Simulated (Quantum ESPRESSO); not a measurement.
# MgS (F-43m): modes at Γ and the response to a field

Aim: the zone-centre modes of MgS (F-43m).

Main program and level: Quantum ESPRESSO 7.5; DFT LDA, scalar-relativistic, plane waves, GBRV ultrasoft pseudopotentials.

**1. The structure**

It takes space group F-43m (No. 216, cubic). Conventional cell: a = 5.666 Å, b = 5.666 Å, c = 5.666 Å, α = 90.00°, β = 90.00°, γ = 90.00°. Nearest to Mg lie 4 S at 2.45 Å. Nearest to S lie 4 Mg at 2.45 Å. Farther neighbours and most contacts between anions are not listed.

**2. A first look**

Before anything dear is run, a loose run with smearing shows whether this is a metal and how far the cell is from rest.

The input, probe.in:

```
&control
   calculation = 'scf'
   prefix = 'x'
   outdir = './tmp'
   pseudo_dir = './pseudo'
   tprnfor = .true.
   tstress = .true.
   verbosity = 'high'
/
&system
   ibrav = 2
   celldm(1) = 10.70764195
   nat = 2
   ntyp = 2
   ecutwfc = 55.0
   ecutrho = 440.0
   occupations = 'smearing'
   smearing = 'gaussian'
   degauss = 0.01
/
&electrons
   conv_thr = 1.0d-07
   mixing_beta = 0.7
   electron_maxstep = 100
/
ATOMIC_SPECIES
 Mg     24.3050  Mg.upf
 S      32.0600  S.upf
ATOMIC_POSITIONS crystal
 Mg     0.000000000   0.000000000   0.000000000
 S      0.750000000   0.750000000   0.750000000
K_POINTS automatic
 6 6 6 0 0 0
```

Command:

```sh
OMP_NUM_THREADS=1 mpirun -n 4 pw.x -nk 4 -in probe.in > probe.out
```

Log:

```text
[banners, grids, parts of the stress and lines that vanish by symmetry left out]
Program PWSCF v.7.5
     bravais-lattice index     =            2
     lattice parameter (alat)  =      10.7076  a.u.
[...]
kinetic-energy cutoff     =      55.0000  Ry
     charge density cutoff     =     440.0000  Ry
     scf convergence threshold =      1.0E-07
[...]
Exchange-correlation=  SLA  PZ   NOGX NOGC
                           (   1   1   0   0   0   0   0)
[...]
24 Sym. Ops. (no inversion) found
[...]
(     0          1          0      )
                  (     0          0          1      )
[...]
(  0.0000000  1.0000000  0.0000000 )
                  (  0.0000000  0.0000000  1.0000000 )
[...]
(     1          0         -1      )
                  (     0          0         -1      )
[...]
(  0.0000000  1.0000000  0.0000000 )
[...]
(    -1          0          1      )
                  (    -1          0          0      )
[...]
(  0.0000000  0.0000000  1.0000000 )
                  (  0.0000000 -1.0000000  0.0000000 )
[...]
number of k points=    16  Gaussian smearing, width (Ry)=  0.0100
[...]
End of self-consistent calculation
[...]
the Fermi energy is     5.1627 ev
!    total energy              =    -149.36244545 Ry
[...]
convergence has been achieved in   7 iterations
[...]
atom    1 type  1   force =    -0.00000000   -0.00000000    0.00000000
     atom    2 type  2   force =     0.00000000    0.00000000   -0.00000000
[...]
Total force =     0.000000     Total SCF correction =     0.000000
[...]
total   stress  (Ry/bohr**3)                   (kbar)     P=      -22.04
[...]
XML data file, charge density, pseudopotentials, collected wavefunctions

   JOB DONE.
```

Elapsed: 4.5 s, on 4 MPI ranks of Arm Neoverse V1, shared host; 16 s of CPU time.

Read from the output:

- volume per atom: 22.74 Å³
- pressure: -2.204 GPa
- gap on the k-mesh: 3.171 eV

A gap of 3.2 eV opens on this mesh, so the crystal is taken as an insulator; the start stands at -2.2 GPa.

**3. Relaxing the cell and atoms**

The relaxation runs at a cutoff a fifth above that of the response, since stress converges more slowly with the basis than frequencies do. Forces and stress are brought to rest with tight thresholds.

The input, relax.in:

```
&control
   calculation = 'vc-relax'
   prefix = 'x'
   outdir = './tmp'
   pseudo_dir = './pseudo'
   tprnfor = .true.
   tstress = .true.
   forc_conv_thr = 2.0d-05
   etot_conv_thr = 1.0d-07
   nstep = 40
/
&system
   ibrav = 2
   celldm(1) = 10.70764195
   nat = 2
   ntyp = 2
   ecutwfc = 66
   ecutrho = 528.0
   occupations = 'fixed'
   nbnd = 10
/
&electrons
   conv_thr = 1.0d-11
   mixing_beta = 0.7
   electron_maxstep = 100
/
&ions
/
&cell
   press_conv_thr = 0.2
/
ATOMIC_SPECIES
 Mg     24.3050  Mg.upf
 S      32.0600  S.upf
ATOMIC_POSITIONS crystal
 Mg     0.000000000   0.000000000   0.000000000
 S      0.750000000   0.750000000   0.750000000
K_POINTS automatic
 8 8 8 0 0 0
```

Command:

```sh
OMP_NUM_THREADS=1 mpirun -n 4 pw.x -nk 4 -in relax.in > relax.out
```

Log:

```text
[banners, grids, parts of the stress and lines that vanish by symmetry left out]
[banner, memory and clock lines left out]
Program PWSCF v.7.5

[...]
kinetic-energy cutoff     =      66.0000  Ry
     charge density cutoff     =     528.0000  Ry
     scf convergence threshold =      1.0E-11
[...]
energy convergence thresh.=      1.0E-07
     force convergence thresh. =      2.0E-05
     press convergence thresh. =      2.0E-01
     Exchange-correlation=  SLA  PZ   NOGX NOGC
                           (   1   1   0   0   0   0   0)
[...]
24 Sym. Ops. (no inversion) found
[...]
number of k points=    29
[...]
End of self-consistent calculation
[...]
highest occupied, lowest unoccupied level (ev):     2.7779    5.9493
!    total energy              =    -149.36254091 Ry
[...]
convergence has been achieved in  21 iterations
[...]
atom    1 type  1   force =    -0.00000000    0.00000000   -0.00000000
     atom    2 type  2   force =     0.00000000    0.00000000    0.00000000
     Total force =     0.000000     Total SCF correction =     0.000000
[...]
total   stress  (Ry/bohr**3)                   (kbar)     P=      -22.21
[...]
number of bfgs steps    =   0
[...]
CELL_PARAMETERS (alat= 10.70764195)
[...]
ATOMIC_POSITIONS (crystal)
Mg              -0.0000000000        0.0000000000        0.0000000000
S                0.7500000000        0.7500000000        0.7500000000
[...]
New effective cutoffs (rho, wfc):  531.17   66.50
[...]
End of self-consistent calculation
[...]
highest occupied, lowest unoccupied level (ev):     2.8709    6.0983
!    total energy              =    -149.36299046 Ry
[...]
convergence has been achieved in   6 iterations
[...]
atom    1 type  1   force =    -0.00000000    0.00000000    0.00000000
     atom    2 type  2   force =    -0.00000000    0.00000000   -0.00000000
     Total force =     0.000000     Total SCF correction =     0.000000
[...]
total   stress  (Ry/bohr**3)                   (kbar)     P=      -16.14
[...]
number of bfgs steps    =   1
[...]
CELL_PARAMETERS (alat= 10.70764195)
[...]
ATOMIC_POSITIONS (crystal)
Mg               0.0000000000        0.0000000000        0.0000000000
S                0.7500000000        0.7500000000        0.7500000000
[...]
New effective cutoffs (rho, wfc):  537.26   67.26
[...]
End of self-consistent calculation
[...]
highest occupied, lowest unoccupied level (ev):     3.0134    6.3261
!    total energy              =    -149.36338546 Ry
[...]
convergence has been achieved in   8 iterations
[...]
atom    1 type  1   force =     0.00000000    0.00000000    0.00000000
     atom    2 type  2   force =     0.00000000    0.00000000   -0.00000000
     Total force =     0.000000     Total SCF correction =     0.000000
[...]
total   stress  (Ry/bohr**3)                   (kbar)     P=       -6.42
[...]
number of bfgs steps    =   2
[...]
CELL_PARAMETERS (alat= 10.70764195)
[...]
ATOMIC_POSITIONS (crystal)
[...]
New effective cutoffs (rho, wfc):  541.26   67.76
[...]
End of self-consistent calculation
[...]
highest occupied, lowest unoccupied level (ev):     3.1076    6.4765
!    total energy              =    -149.36345270 Ry
[...]
convergence has been achieved in   8 iterations
[...]
atom    1 type  1   force =     0.00000000   -0.00000000    0.00000000
     atom    2 type  2   force =    -0.00000000   -0.00000000    0.00000000
     Total force =     0.000000     Total SCF correction =     0.000000
[...]
total   stress  (Ry/bohr**3)                   (kbar)     P=        0.29
[...]
number of bfgs steps    =   3
[...]
CELL_PARAMETERS (alat= 10.70764195)
[...]
ATOMIC_POSITIONS (crystal)
[...]
New effective cutoffs (rho, wfc):  541.09   67.74
[...]
End of self-consistent calculation
[...]
highest occupied, lowest unoccupied level (ev):     3.1035    6.4700
!    total energy              =    -149.36345284 Ry
[...]
convergence has been achieved in   5 iterations
[...]
atom    1 type  1   force =    -0.00000000   -0.00000000    0.00000000
     atom    2 type  2   force =     0.00000000    0.00000000    0.00000000
     Total force =     0.000000     Total SCF correction =     0.000000
[...]
total   stress  (Ry/bohr**3)                   (kbar)     P=       -0.00
[...]
number of bfgs steps    =   4
[...]
small trust_radius: resetting bfgs history
[...]
CELL_PARAMETERS (alat= 10.70764195)
[...]
ATOMIC_POSITIONS (crystal)
[...]
New effective cutoffs (rho, wfc):  541.09   67.74
[...]
End of self-consistent calculation
[...]
highest occupied, lowest unoccupied level (ev):     3.1035    6.4700
!    total energy              =    -149.36345284 Ry
[...]
convergence has been achieved in   2 iterations
[...]
atom    1 type  1   force =     0.00000000    0.00000000    0.00000000
     atom    2 type  2   force =     0.00000000    0.00000000    0.00000000
     Total force =     0.000000     Total SCF correction =     0.000000
[...]
total   stress  (Ry/bohr**3)                   (kbar)     P=       -0.00
[...]
bfgs converged in   6 scf cycles and   5 bfgs steps
[...]
End of BFGS Geometry Optimization
     Final enthalpy           =    -149.3634528419 Ry
     File ./tmp/x.bfgs deleted, as requested
[...]
CELL_PARAMETERS (alat= 10.70764195)
[...]
ATOMIC_POSITIONS (crystal)
Mg               0.0000000000        0.0000000000       -0.0000000000
S                0.7500000000        0.7500000000        0.7500000000
[...]
Final scf calculation at the relaxed structure.
[...]
kinetic-energy cutoff     =      66.0000  Ry
     charge density cutoff     =     528.0000  Ry
     scf convergence threshold =      1.0E-13
[...]
press convergence thresh. =      2.0E-01
     Exchange-correlation=  SLA  PZ   NOGX NOGC
                           (   1   1   0   0   0   0   0)
[...]
24 Sym. Ops. (no inversion) found
[...]
number of k points=    29
[...]
c_bands:  1 eigenvalues not converged
     c_bands:  1 eigenvalues not converged
     c_bands:  1 eigenvalues not converged
     c_bands:  1 eigenvalues not converged
     c_bands:  1 eigenvalues not converged
     c_bands:  1 eigenvalues not converged
     c_bands:  1 eigenvalues not converged
[...]
End of self-consistent calculation
[...]
highest occupied, lowest unoccupied level (ev):     3.1035    6.4700
!    total energy              =    -149.36343014 Ry
[...]
convergence has been achieved in  13 iterations
[...]
atom    1 type  1   force =     0.00000000    0.00000000    0.00000000
     atom    2 type  2   force =     0.00000000    0.00000000    0.00000000
     Total force =     0.000000     Total SCF correction =     0.000000
[...]
total   stress  (Ry/bohr**3)                   (kbar)     P=        0.05
[...]
XML data file, charge density, pseudopotentials, collected wavefunctions
```

It took 49 s on 4 MPI ranks; 3.3 min of CPU time.

The steps of the relaxation:

```tsv
step	energy less that of the first step (eV)	largest force (eV/Å)	pressure (GPa)	volume (Å³)
1	0.0000	0.0000	-2.22	45.48
2	-0.0061	0.0000	-1.61	44.97
3	-0.0115	0.0000	-0.64	44.20
4	-0.0124	0.0000	0.03	43.72
5	-0.0124	0.0000	0.00	43.74
6	-0.0124	0.0000	0.00	43.74
7	-0.0121	0.0000	0.01	43.74
```

```tsv
conventional cell, symmetrised	before	after	change
a (Å)	5.666	5.593	-1.3 %
b (Å)	5.666	5.593	-1.3 %
c (Å)	5.666	5.593	-1.3 %
volume (Å³/atom)	22.74	21.87	-3.8 %
```

The relaxed structure:

```cif
data_structure
_symmetry_space_group_name_H-M 'P 1'
_symmetry_Int_Tables_number 1
_cell_length_a 3.9548
_cell_length_b 3.9548
_cell_length_c 3.9548
_cell_angle_alpha 60.000
_cell_angle_beta 60.000
_cell_angle_gamma 60.000
_cell_volume 43.74
loop_
_atom_site_label
_atom_site_type_symbol
_atom_site_fract_x
_atom_site_fract_y
_atom_site_fract_z
_atom_site_occupancy
Mg1 Mg 0.00000 0.00000 0.00000 1
S2 S 0.75000 0.75000 0.75000 1
```

The last row of the table of steps is pw.x's closing run on a basis chosen anew for the final cell, so its energy can jump.

Numbers from this step:

```
volume per atom   : 21.87 Å³
pressure          : 0.005 GPa
gap on the k-mesh : 3.366 eV
```

The volume changes by -3.8 % from the cell with which this run began.

**4. Ground state**

Perturbation theory inherits every error of the wavefunctions, so the threshold is set near the limit of the arithmetic. With a gap, occupations are fixed, which also allows the response to an electric field.

The input, scf.in:

```
&control
   calculation = 'scf'
   prefix = 'x'
   outdir = './tmp'
   pseudo_dir = './pseudo'
   tprnfor = .true.
   tstress = .true.
/
&system
   ibrav = 2
   celldm(1) = 10.56897674
   nat = 2
   ntyp = 2
   ecutwfc = 55.0
   ecutrho = 440.0
   occupations = 'fixed'
   nbnd = 10
/
&electrons
   conv_thr = 1.0d-12
   mixing_beta = 0.7
   electron_maxstep = 100
/
ATOMIC_SPECIES
 Mg     24.3050  Mg.upf
 S      32.0600  S.upf
ATOMIC_POSITIONS crystal
 Mg     0.000000000   0.000000000   0.000000000
 S      0.750000000   0.750000000   0.750000000
K_POINTS automatic
 8 8 8 0 0 0
```

Command:

```sh
OMP_NUM_THREADS=1 mpirun -n 4 pw.x -nk 4 -in scf.in > scf.out
```

Log:

```text
[banners, grids, parts of the stress and lines that vanish by symmetry left out]
[banner, memory and clock lines left out]
Program PWSCF v.7.5

[...]
kinetic-energy cutoff     =      55.0000  Ry
     charge density cutoff     =     440.0000  Ry
     scf convergence threshold =      1.0E-12
[...]
Exchange-correlation=  SLA  PZ   NOGX NOGC
                           (   1   1   0   0   0   0   0)
[...]
24 Sym. Ops. (no inversion) found
[...]
number of k points=    29
[...]
End of self-consistent calculation
[...]
highest occupied, lowest unoccupied level (ev):     3.1035    6.4700
!    total energy              =    -149.36338096 Ry
[...]
convergence has been achieved in  13 iterations
[...]
atom    1 type  1   force =     0.00000000    0.00000000    0.00000000
     atom    2 type  2   force =     0.00000000    0.00000000    0.00000000
     Total force =     0.000000     Total SCF correction =     0.000000
[...]
total   stress  (Ry/bohr**3)                   (kbar)     P=        0.25
[...]
XML data file, charge density, pseudopotentials, collected wavefunctions
```

The job ended after 8.2 s (4 MPI ranks; 32 s of CPU time).

This step gave:

* pressure: 0.02500 GPa

The cell stands at 0.025 GPa, close enough for phonons.

(Part 1 of 4 ends here.)

[Host names and launcher messages were left out of these logs when they were recorded.]

[Logs are printed without paths, hosts, clocks, repeated set-up lines and the standing remarks that a program may print on its own settings, such as how far it seeks lower states.]

[Hosts, paths, dates, database ids (printed as entryN), source tags and the programs' standing remarks are cut or masked in the printed files.]
